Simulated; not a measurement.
Computed results, one entry a study.

```json
{"subject": "Stack of 2H-MoTe2 under honeycomb BAs, upper layer turned by 180° in a perpendicular field", "lattice_ang": [[3.4264, 0.0, -0.0], [-1.7132, 2.9674, -0.0], [0.0, 0.0, 25.1435]], "atoms": [["Te", 0.3333, 0.6667, 0.3579], ["Mo", 1.0, 1.0, 0.4314], ["Te", 0.3333, 0.6667, 0.5049], ["As", 0.6667, 0.3333, 0.6399], ["B", 1.0, 1.0, 0.6421]], "method": "plane-wave DFT, PBE-D3(BJ), built-in PAW (and 1 further level or step)", "program": "unnamed code", "settings_of_one_run": "cutoff 420 eV, 18×18×1 k-mesh, smearing width 0.02585 eV, 2 layers, stack of 2H-MoTe2 under honeycomb BAs, upper layer turned by 180°, PAW set soft 2", "cost": "4 runs, 3.5 min in all on 2 threads of Arm Neoverse V2, shared host (the runs of this entry)", "notes": "The program’s warnings: xc potential rough in thin density. Semilocal functionals give gaps that are too small, and excitons are not included. Spin-orbit coupling is left out, which matters for the bands of elements this heavy.", "results": {"gap_without_field": "0.259 eV", "ionisation_energy_upper_face": "4.58 eV", "electron_affinity_upper_face": "4.32 eV", "step_between_the_vacuum_levels": "-0.0769 eV", "equivalent_conductor_thickness_atoms_held": "9.39 Å"}}
```

[Logs are printed without paths, hosts, clocks, repeated set-up lines and the standing remarks that a program may print on its own settings, such as how far it seeks lower states.]

[Hosts, paths, dates, database ids (printed as entryN), source tags and the programs' standing remarks are cut or masked in the printed files.]

[Maps of the electrostatic potential energy from the program leave out the sawtooth potential of an applied field or a dipole correction, so their vacuum need not be flat; planar profiles and work functions include it.]
